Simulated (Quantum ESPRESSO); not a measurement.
# Dipole at the next field: 1T-VO2, 1 layer

**Set-up.** Quantum ESPRESSO 7.5, LDA, GBRV ultrasoft; sawtooth field along the normal with dipole correction, ions clamped, threshold 1e-9 Ry; cell area 7.206 Å².

| field (V/Å) | dipole (e Å a cell) |
| --- | --- |
| 0 | 0.00000 |
| 0.1 | 0.01226 |
| 0.2 | 0.02453 |

One more run was made and is withheld. What is the dipole at 0.3 V/Å, and what electrostatic thickness 4πα/A follows from the rows?

By hand: The slope is (0.02453 − (0.00000))/0.2 = 0.1226 e Å²/V, so 4πα/A = 180.95 × 0.1226/7.206 = 3.08 Å. Linear response gives p = 0.00000 + 0.1226 × (0.3) = 0.03679 e Å; a parabola through the three rows gives 0.03681.

What the calculation gave: p = 0.03681 e Å. The line misses by 0.0 % of the induced dipole and the parabola by 0.0 %. The response is linear over this range.

**Limits.** Electrons alone respond; local and semilocal functionals tend to overscreen.

Wall times in the study that this comes from, which may hold more runs than are used here (Quantum ESPRESSO's pw.x, SCF, LDA, spin-polarised, VO2, 3 atoms, k-mesh 12×12×1, cutoff 40 Ry): 4 runs, 39 to 63 s each, on 4 MPI ranks of Arm Neoverse V1, shared host.
